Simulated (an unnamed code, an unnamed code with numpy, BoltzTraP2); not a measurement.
# B2SbAs (invented, CuAu-ordered zincblende type): |S| of holes against n = N_ionised, fitted and tested on a withheld row

System: B2SbAs (invented, CuAu-ordered zincblende type), 1 As, 1 Sb and 2 B in the cell, space group P-4m2. Cell as run: a = 3.530, b = 3.530, c = 5.015 Å, angles 90.0, 90.0, 90.0°, 4 atoms. From the study “B2SbAs (invented, CuAu-ordered zincblende type): polar coupling, polarons and model mobilities”.

Method: DFT PBEsol, scalar-relativistic, plane waves, PAW (unnamed code). Settings shared by all rows: cutoff 420 eV. The relaxation-time mobilities include in-scattering, computed again from the inputs after a first pass without it. Two models stand side by side: the polaron model dresses the carrier and counts polar modes alone, while the relaxation-time model keeps the bare mass and adds acoustic and impurity scattering, so their mobilities need not agree. Hellwarth's formula also reads low where kT is well under the phonon energy, by about 3kT/2ħω. These are closed-form models on parabolic, isotropic bands, good for trends.

Parabolic valleys; elastic rates added, polar scattering with in-scattering (Rode's ladder).

Computed values, one withheld:

| n = N_ionised (cm⁻³) | \|S\| of holes (μV/K) |
| --- | --- |
| 1.000e15 | 975 |
| 1.000e16 | 792 |
| 1.000e17 | 623 |
| 1.000e18 | ? |
| 1.000e19 | 276 |
| 1.000e20 | 103 |

Q: Choose a law, fit it, and give the withheld |S| of holes (n = N_ionised = 1.000e18 cm⁻³).

**Law.** For a non-degenerate semiconductor the Seebeck coefficient moves by (k/e) ln 10 = 198 μV/K for each decade of carriers, a straight line in log10 n. Only rows with |S| over 200 μV/K (a picked bound, near the onset of degeneracy) and past any maximum of |S| are used. In symbols, S = c0 + c1 log10 n, with |S| of holes in μV/K.

**Fit.** Least squares on 4 rows: the means are 16.75 for log10 n and 666.5 for the value; the sums about the means are Sxx = 8.75 and Sxy = -1523.5. So c1 = Sxy/Sxx = -174.11 and c0 = 666.5 − c1 × 16.75 = 3582.91.

| n = N_ionised (cm⁻³) | log10 n | computed | fit | computed − fit |
| --- | --- | --- | --- | --- |
| 1.000e15 | 15 | 975 | 971.3 | 3.7 |
| 1.000e16 | 16 | 792 | 797.1 | -5.1 |
| 1.000e17 | 17 | 623 | 623.0 | 0.0 |
| 1.000e19 | 19 | 276 | 274.8 | 1.2 |

The slope is -174 μV/K a decade, 88 % of the non-degenerate 198.

**Prediction.** At n = N_ionised = 1.000e18 cm⁻³, log10 n = 18, so the law predicts 448.9 μV/K. The computed value is 463 μV/K, 14.1 above the prediction (3.1 % of it). The row lies between fitted rows, so this is an interpolation. The miss is 4.3 times the rms residual of the fit, 3.2.

So the prediction fails: the law follows the fitted rows but not this one.

Wall times in the study that this comes from, which may hold more runs than are used here (PBEsol, B2SbAs, 4 atoms), all on 2 threads of Intel Xeon Platinum 8259CL at 2.50GHz (Skylake/Cascade Lake), shared host:

| program | run | k-mesh | cutoff | dense mesh | runs | wall time |
| --- | --- | --- | --- | --- | --- | --- |
| unnamed code | SCF | 6×6×4 | 420 eV | – | 1 | 2 s |
| unnamed code | cell relaxation | 6×6×4 | 420 eV | – | 1 | 12 s |
| unnamed code | cell relaxation | 8×8×6 | 420 eV | – | 2 | 18 to 24 s each |
| unnamed code | SCF, dense-mesh levels and bands, from a saved state | 8×8×6 | 420 eV | 16×16×12 | 1 | 20 s |
| unnamed code | SCF and states at listed k-points, from a saved state | 8×8×6 | 420 eV | – | 3 | 6.3 to 14 s each |
| BoltzTraP2 | BoltzTraP2 interpolation and integration | – | – | 16×16×12 | 1 | 8.6 s |
| unnamed code | relaxation of atoms and states at listed k-points | 6×6×4 | 420 eV | – | 6 | 5 to 13 s each |
| unnamed code | DFPT phonons | 8×8×6 | 420 eV | – | 1 | 2.6 min |

[Hosts, paths, dates, database ids (printed as entryN), source tags and the programs' standing remarks are cut or masked in the printed files.]
